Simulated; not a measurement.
## CaMg2PN (built on the sites of a database entry of CaMg2N2): cost and accuracy of phonon frequencies

Aim: how much do the phonons of CaMg2PN (built on the sites of a database entry of CaMg2N2) hang on the functional and the potentials, and what does each cost?

Program: an electronic-structure code. Level of theory: DFT PBEsol, scalar-relativistic, plane waves, PAW, in the first sound run; inputs show where later runs differ. Results are calculated unless marked as measured.

Report form: the programs' logs are mostly left out.

The structure was built from a prototype and need not be the compound's stable phase.

## 1. The structure

It takes space group P3m1 (No. 156, trigonal). Conventional cell: a = 3.604 Å, b = 3.604 Å, c = 6.174 Å, α = 90.00°, β = 90.00°, γ = 120.00°. Nearest to Ca lie 3 N at 2.66 Å and 3 P at 2.66 Å. Mg has 3 N at 2.16 Å and 1 P at 2.30 Å nearest. Mg has 3 P at 2.16 Å and 1 N at 2.30 Å nearest. Nearest to P lie 4 Mg at 2.16 to 2.30 Å and 3 Ca at 2.66 Å. Nearest to N lie 4 Mg at 2.16 to 2.30 Å and 3 Ca at 2.66 Å. Farther neighbours and most contacts between anions are not listed.

## 2. Rough relaxation

A rough relaxation comes first, because large forces or stress need no tight tolerances yet.

File input.yaml:

```yaml
crystal:
  lattice:
    - [3.60432, 0.0, 0.0]
    - [-1.80216, 3.12143, 0.0]
    - [0.0, 0.0, 6.17441]
  atoms:
    - { symbol: Ca, position: [0.0, 0.0, 0.5] }
    - { symbol: Mg, position: [0.33333333, 0.66666667, 0.8599052] }
    - { symbol: Mg, position: [0.66666667, 0.33333333, 0.1400948] }
    - { symbol: P, position: [0.33333333, 0.66666667, 0.23250568] }
    - { symbol: "N", position: [0.66666667, 0.33333333, 0.76749432] }
kpoints:
  mp_grid: { grid: [6, 6, 4] }
hamiltonian:
  xc: pbesol
scf:
  occupations: { method: gaussian, width: 0.1 }
output:
  forces: true
  stress: true
  eigenvalues: true
relax:
  adjacent_minimum: "off"
  f_tol: 0.05
  max_steps: 80
  cell: { stress_tol: 0.5 }
```

The run is started by

```sh
> dft run input.yaml --threads 8 --pin off --max-ram 14336MiB --backend cpu --events-out ev --progress --plain --runs-dir out
```

Elapsed: 6.7 s, on 8 threads of Arm Neoverse V2, shared host; peak memory 0.51 GiB; 41 s of CPU time.

The steps of the relaxation:

```
step  energy less that of the first step (eV)  largest force component (eV/Å)  pressure (GPa)  volume (Å³)
   1                                   0.0000                          3.2630           29.73        69.47
   2                                  -1.5165                          2.2380           12.29        76.12
   3                                  -1.9520                          0.9569            2.80        82.20
   4                                  -2.0212                          0.3555           -0.74        85.18
   5                                  -2.0366                          0.1857           -0.05        84.25
   6                                  -2.0390                          0.0180           -0.02        84.37
  7*                                  -2.0729                          0.0178            0.50        84.37
   8                                  -2.0735                          0.0103            0.12        84.85
  9*                                  -2.0739                          0.0103            0.12        84.85
```

Relaxation steps marked * repeat the geometry before them on a plane-wave basis chosen anew for their cell, so energy and pressure can jump there.

The run keeps the 6 symmetry operations that it works with, so distortions that break them were not tested.

```
conventional cell, symmetrised  before  after   change
                         a (Å)   3.604  3.892   +8.0 %
                         b (Å)   3.604  3.892   +8.0 %
                         c (Å)   6.174  6.468   +4.8 %
              volume (Å³/atom)   13.89  16.97  +22.2 %
```

The atoms that moved most (Å, as changes of fractional coordinates times the final cell):

```
atom     dx     dy      dz  length
 Mg3  0.000  0.000  -0.216   0.216
  P4  0.000  0.000   0.169   0.169
 Ca1  0.000  0.000   0.135   0.135
 Mg2  0.000  0.000  -0.128   0.128
  N5  0.000  0.000   0.039   0.039
```

Final coordinates:

```cif
data_structure
_symmetry_space_group_name_H-M 'P 1'
_symmetry_Int_Tables_number 1
_cell_length_a 3.8920
_cell_length_b 3.8920
_cell_length_c 6.4684
_cell_angle_alpha 90.000
_cell_angle_beta 90.000
_cell_angle_gamma 120.000
_cell_volume 84.85
loop_
_atom_site_label
_atom_site_type_symbol
_atom_site_fract_x
_atom_site_fract_y
_atom_site_fract_z
_atom_site_occupancy
Ca1 Ca 0.00000 0.00000 0.52091 1
Mg2 Mg 0.33333 0.66667 0.84018 1
Mg3 Mg 0.66667 0.33333 0.10664 1
P4 P 0.33333 0.66667 0.25869 1
N5 N 0.66667 0.33333 0.77358 1
```

A gap read on the k-mesh alone can miss the band edges.

This step gave:

```yaml
pressure: 0.1175 GPa
volume_per_atom: 16.97 Å³
gap_on_the_k_mesh: 0.7840 eV
direct_gap_on_mesh: 0.7840 eV
```

In this step the volume went from 13.89 to 16.97 Å³/atom.

## 3. Bringing the structure to rest

Harmonic phonons are second derivatives at a point where the forces vanish, and they are wanted at zero stress, so atoms and cell are relaxed first.

File input.yaml:

```yaml
crystal:
  lattice:
    - [3.8919828514, 0.0, 0.0]
    - [-1.9459914257, 3.3705560204, 0.0]
    - [0.0, 0.0, 6.4684283385]
  atoms:
    - { symbol: Ca, position: [0.0, 0.0, 0.5209128158] }
    - { symbol: Mg, position: [0.3333333333, 0.6666666667, 0.8401797814] }
    - { symbol: Mg, position: [0.6666666667, 0.3333333333, 0.106639556] }
    - { symbol: P, position: [0.3333333333, 0.6666666667, 0.2586854841] }
    - { symbol: "N", position: [0.6666666667, 0.3333333333, 0.7735823626] }
kpoints:
  mp_grid: { grid: [9, 9, 4] }
hamiltonian:
  xc: pbesol
scf:
  occupations: { method: gaussian, width: 0.02 }
output:
  forces: true
  stress: true
  eigenvalues: true
  write_density: true
  write_potential: true
  elf: true
  volumetric_format: npy
relax:
  adjacent_minimum: "off"
  f_tol: 0.005
  max_steps: 80
  cell: { stress_tol: 0.05 }
```

It took 6.3 s on 8 threads; peak memory 0.57 GiB; 45 s of CPU time.

Little changed from the start: no atom moved by 0.005 Å and no cell edge by 0.1 %.

Numbers from this step:

| Quantity | Value |
| --- | --- |
| pressure | 0.002018 GPa |
| gap on the k-mesh | 0.7793 eV |
| volume per atom | 16.99 Å³ |
| direct gap on mesh | 0.7793 eV |

ELF in the ac plane at fractional y = 0.333, with atoms of Mg and N within 0.2 Å of it. It is the smooth field of the valence electrons, not physical close to the nuclei.

Values, 23 rows by 14 columns, each cell a mean:
```
0.19 0.15 0.13 0.14 0.17 0.23 0.28 0.26 0.22 0.20 0.21 0.25 0.28 0.25
0.22 0.11 0.08 0.09 0.17 0.34 0.49 0.62 0.66 0.68 0.67 0.64 0.55 0.41
0.28 0.11 0.05 0.08 0.20 0.46 0.65 0.78 0.81 0.82 0.82 0.79 0.70 0.56
0.35 0.13 0.06 0.09 0.25 0.55 0.73 0.81 0.75 0.62 0.69 0.79 0.77 0.65
0.43 0.17 0.08 0.12 0.32 0.62 0.77 0.79 0.55 0.21 0.38 0.73 0.80 0.70
0.45 0.21 0.10 0.15 0.35 0.63 0.77 0.80 0.61 0.32 0.47 0.76 0.80 0.71
0.37 0.17 0.09 0.12 0.28 0.56 0.74 0.82 0.79 0.73 0.76 0.82 0.78 0.65
0.18 0.08 0.05 0.06 0.13 0.34 0.58 0.76 0.81 0.83 0.82 0.78 0.65 0.44
0.08 0.05 0.05 0.05 0.06 0.14 0.34 0.60 0.70 0.73 0.72 0.64 0.43 0.22
0.06 0.09 0.11 0.09 0.05 0.05 0.11 0.29 0.41 0.47 0.44 0.33 0.17 0.07
0.06 0.11 0.15 0.12 0.06 0.04 0.05 0.10 0.16 0.20 0.18 0.12 0.06 0.04
0.07 0.10 0.13 0.11 0.07 0.05 0.05 0.05 0.06 0.07 0.07 0.06 0.05 0.05
0.12 0.13 0.13 0.13 0.11 0.11 0.10 0.08 0.06 0.06 0.06 0.07 0.09 0.11
0.29 0.30 0.29 0.29 0.30 0.28 0.24 0.15 0.10 0.08 0.08 0.12 0.20 0.26
0.58 0.60 0.61 0.60 0.59 0.53 0.42 0.25 0.15 0.11 0.12 0.20 0.35 0.49
0.71 0.75 0.75 0.75 0.72 0.65 0.52 0.30 0.16 0.10 0.12 0.23 0.43 0.60
0.76 0.79 0.79 0.79 0.77 0.69 0.52 0.22 0.08 0.05 0.05 0.14 0.40 0.64
0.76 0.78 0.78 0.78 0.76 0.66 0.39 0.09 0.09 0.14 0.11 0.07 0.24 0.57
0.71 0.75 0.75 0.75 0.72 0.53 0.19 0.14 0.32 0.39 0.36 0.21 0.11 0.38
0.60 0.68 0.69 0.69 0.64 0.37 0.10 0.28 0.38 0.29 0.35 0.35 0.11 0.20
0.45 0.57 0.59 0.58 0.51 0.24 0.08 0.31 0.37 0.24 0.31 0.37 0.12 0.12
0.30 0.40 0.44 0.42 0.35 0.17 0.06 0.20 0.37 0.38 0.39 0.28 0.07 0.10
0.22 0.26 0.28 0.27 0.24 0.16 0.08 0.07 0.17 0.24 0.21 0.10 0.06 0.12
```
Columns run along a (3.9 Å), rows up along c (6.5 Å). Atoms in or near the plane, at fractional coordinates: Mg at (0.67, 0.11), N at (0.67, 0.77).

Electrostatic potential energy in the ac plane at fractional y = 0.333, with atoms of Mg and N within 0.2 Å of it. With pseudopotentials it is smooth inside the atoms' cores, unlike the true potential.

Values in eV, 23 rows by 14 columns, each cell a mean:
```
  8   8   8   8   8   8   7   5   4   2   3   5   7   8
  8   7   6   6   7   8   9   8   7   6   7   8   9   9
  8   6   5   5   7   9   9   7  -1  -8  -4   5   9   9
  8   6   5   5   7   9   9  -3 -25 -40 -33 -11   7   9
  8   6   5   6   7   9   8 -14 -43 -53 -49 -25   4   9
  9   7   6   6   8   9   8 -11 -40 -52 -47 -22   5   9
  9   7   6   7   8  10  10   1 -18 -31 -25  -6   8  10
  8   7   6   6   7   9  10  10   7   3   5   9  10  10
  7   5   5   5   6   9  10  11  11  11  11  11  11   9
  6   4   3   3   5   7   9  11  11  11  11  11  10   8
  5   3   2   3   5   7   9  10  11  11  11  11   9   8
  6   4   3   4   5   7   9  10  11  11  11  10   9   8
  7   6   5   5   7   8   9  10  11  11  11  10  10   8
  8   7   6   7   8   9  10  10  11  11  11  10  10   9
  9   8   7   7   8   9  10  10  10  10  10  10  10  10
  9   7   7   7   8   9  10   9   9   8   8   9  10  10
  8   7   6   7   8   9   8   6   5   3   4   6   8   9
  8   8   7   7   8   8   6   2  -3  -8  -5   0   5   7
  8   8   8   8   8   7   3  -8 -26 -38 -33 -15   0   6
  8   9  10   9   9   6   0 -22 -47 -53 -52 -32  -5   4
  8   9  10  10   9   6   0 -25 -49 -53 -53 -35  -6   4
  8   9  10  10   9   6   2 -14 -37 -47 -43 -22  -2   4
  8   9   9   9   8   7   4  -2 -12 -20 -16  -5   3   6
```
Columns run along a (3.9 Å; values clipped at the 3rd and 97th percentile), rows up along c (6.5 Å). Atoms in or near the plane, at fractional coordinates: Mg at (0.67, 0.11), N at (0.67, 0.77).

Valence density in the ac plane at fractional y = 0.333, with atoms of Mg and N within 0.2 Å of it. It is the smooth field of the valence electrons, not physical close to the nuclei.

Ten steps, logarithmic in the rise over the least value, from '_' (0 e/Å³) to '@' (24 e/Å³), each cell a mean:
```
______________..........____
____________....::::::....__
____________..::------::....
__________..::--==++++==::..
__________..::==++++++==--..
__________..::==++++++==::..
__________....--==++==--::..
____________..::::--::::..__
______________..........____
____________________________
____..______________________
____....____________________
____..______________________
__......____________________
..........__________________
............________________
............______________..
..............__..::....__..
..............::++****--....
__........__..==%%@@%%**..__
____________..++%%@@@@**..__
______________--**%%##==..__
______________..--==--..____
```
Columns run along a (3.9 Å), rows up along c (6.5 Å). Atoms in or near the plane, at fractional coordinates: Mg at (0.67, 0.11), N at (0.67, 0.77).

In this step the volume went from 16.97 to 16.99 Å³/atom.

## 4. Tight relaxation

Phonons need a cell at rest on their own settings, so the relaxation is repeated with tight tolerances on forces and stress, using the mesh and the filling of the phonon run that follows.

File input.yaml:

```yaml
crystal:
  lattice:
    - [3.8939646888, 0.0, 0.0]
    - [-1.9469823444, 3.372272342, 0.0]
    - [0.0, 0.0, 6.4693869461]
  atoms:
    - { symbol: Ca, position: [0.0, 0.0, 0.5211932427] }
    - { symbol: Mg, position: [0.3333333333, 0.6666666667, 0.8401942573] }
    - { symbol: Mg, position: [0.6666666667, 0.3333333333, 0.1066257745] }
    - { symbol: P, position: [0.3333333333, 0.6666666667, 0.2585500221] }
    - { symbol: "N", position: [0.6666666667, 0.3333333333, 0.7734367033] }
kpoints:
  mp_grid: { grid: [9, 9, 4] }
hamiltonian:
  xc: pbesol
scf:
  occupations: { method: fixed }
output:
  forces: true
  stress: true
  eigenvalues: true
relax:
  adjacent_minimum: "off"
  f_tol: 0.001
  max_steps: 60
  cell: { stress_tol: 0.01 }
```

The job ended after 5.2 s (8 threads; peak memory 0.56 GiB).

Little changed from the start: no atom moved by 0.005 Å and no cell edge by 0.1 %.

This step gave:

* pressure: 0.002024 GPa
* gap on the k-mesh: 0.7800 eV
* direct gap on mesh: 0.7800 eV

The largest force component left is 0.28 meV/Å and the pressure is 0.002 GPa, within the tolerances set. The cell now holds 16.99 Å³/atom.

## 5. Phonons at this level, cutoff 420 eV, task phonons by linear response

Phonons at the base level, against which the other rungs are read.

File input.yaml:

```yaml
crystal:
  lattice:
    - [3.8940244175, 0.0, 0.0]
    - [-1.9470122087, 3.3723240685, 0.0]
    - [0.0, 0.0, 6.469181599]
  atoms:
    - { symbol: Ca, position: [0.0, 0.0, 0.5211725494] }
    - { symbol: Mg, position: [0.3333333333, 0.6666666667, 0.8402146906] }
    - { symbol: Mg, position: [0.6666666667, 0.3333333333, 0.1066251025] }
    - { symbol: P, position: [0.3333333333, 0.6666666667, 0.258564674] }
    - { symbol: "N", position: [0.6666666667, 0.3333333333, 0.7734229833] }
kpoints:
  mp_grid: { grid: [9, 9, 4] }
hamiltonian:
  xc: pbesol
scf:
  occupations: { method: fixed }
output:
  eigenvalues: true
phonons:
  method: dfpt
  dielectric: true
  rigid_motions: translations
```

The job ended after 53 s (8 threads; peak memory 1.6 GiB).

This step gave:

```
sum-rule residual before enforcement                    : 3.11e-4 eV/Å²
miss of the charge sum rule                             : 0.004110 e
estimated error of the dielectric tensor                : 0.02853
estimated error of the Born charges                     : 0.02272 e
point group                                             : 3m
highest optical mode at the zone centre (no LO-TO term) : 420.1 cm⁻¹
lowest optical zone-centre mode                         : 169.3 cm⁻¹
mean high-frequency dielectric constant                 : 7.797
largest Born charge (third of the trace)                : -3.046 e
mean static dielectric constant                         : 18.61
top of the zone-centre spectrum with the field          : 493.9 cm⁻¹
```

Without the LO-TO term. Patterns of degenerate modes are one choice out of their space. The modes at Γ (shares of kinetic energy by element, %):

```
mode  frequency (cm⁻¹)  symmetry  Ca %  Mg %  P %  N %
   1               0.0  acoustic    30    36   23   10
   2               0.0  acoustic    30    36   23   10
   3               0.0  acoustic    30    36   23   10
   4             169.3         E    61    15    1   23
   5             169.3         E    61    15    1   23
   6             219.9         E     6    43   36   15
   7             219.9         E     6    43   36   15
   8             240.9        A1    38    15   38    8
   9             284.3         E     2    46    0   52
  10             284.3         E     2    46    0   52
  11             289.4        A1    28    53   10   10
  12             353.6        A1     0    73   25    2
  13             386.5         E     1    59   40    0
  14             386.5         E     1    59   40    0
  15             420.1        A1     4    22    4   69
```

Displacements in mode 5 (169.3 cm⁻¹), the largest set to 1:
```
Ca1  0.97  0.00  0.00
Mg2 -0.51  0.00  0.00
Mg3 -0.36  0.00  0.00
P4  -0.12  0.00  0.00
N5  -1.00  0.00  0.00
```

Displacements in mode 15 (420.1 cm⁻¹), the largest set to 1:
```
Ca1  0.00  0.00  0.14
Mg2  0.00  0.00 -0.25
Mg3  0.00  0.00 -0.35
P4   0.00  0.00 -0.16
N5   0.00  0.00  1.00
```

Optical modes at the zone centre, without and with the macroscopic field of the longitudinal modes; each column is sorted by frequency, so a row need not hold one and the same mode. Modes with and without the field, by row:

```
rank among optical modes  no field (cm⁻¹)  q along (1, 0, 0) (cm⁻¹)  q along (0, 0, 1) (cm⁻¹)
                       1            169.3                     169.3                     169.3
                       2            169.3                     192.5                     169.3
                       3            219.9                     219.9                     219.9
                       4            219.9                     221.1                     219.9
                       5            240.9                     240.9                     284.3
                       6            284.3                     284.3                     284.3
                       7            284.3                     289.4                     288.8
                       8            289.4                     334.1                     305.2
                       9            353.6                     353.6                     358.3
                      10            386.5                     386.5                     386.5
                      11            386.5                     420.1                     386.5
                      12            420.1                     450.3                     493.9
```

High-frequency dielectric tensor:

```
7.64 0.00 0.00
0.00 7.64 0.00
0.00 0.00 8.11
```

Born charge (rows field, columns displacement) (e), principal values of the symmetric part by kind of site:

```
atom  atoms with these values    low  middle   high   mean
 Ca1                        1   2.28    2.28   2.35   2.30
 Mg2                        1   1.73    1.73   2.33   1.93
 Mg3                        1   1.47    1.68   1.68   1.61
  P4                        1  -2.90   -2.74  -2.74  -2.79
  N5                        1  -3.26   -2.94  -2.94  -3.05
```

In full for Mg3:

```
1.68 0.00 0.00
0.00 1.68 0.00
0.00 0.00 1.47
```

Transverse modes. Lines of the infrared spectrum (strongest = 100):

```
position (cm⁻¹)  label  relative intensity
            169      E                  44
            220      E                 2.0
            241     A1                  67
            284      E                 100
            289     A1                 0.3
            354     A1                 4.3
            386      E                  60
            420     A1                  52
```

Acoustic zeros apart, the lowest mode solved is real, 169 cm⁻¹.

The log warns of the k mesh: “the force constants stand on the 9×9×4 k-mesh, whose period is 9.04 times the interband length at k = (0.0000, 0.0000, 0.0000), direct gap 0.780 eV, under 14: take them and everything formed from them as unconverged”.

(Continued in part 2 of 3.)

[Logs are printed without paths, hosts, clocks, repeated set-up lines and the standing remarks that a program may print on its own settings, such as how far it seeks lower states.]

[Hosts, paths, dates, database ids (printed as entryN), source tags and the programs' standing remarks are cut or masked in the printed files.]
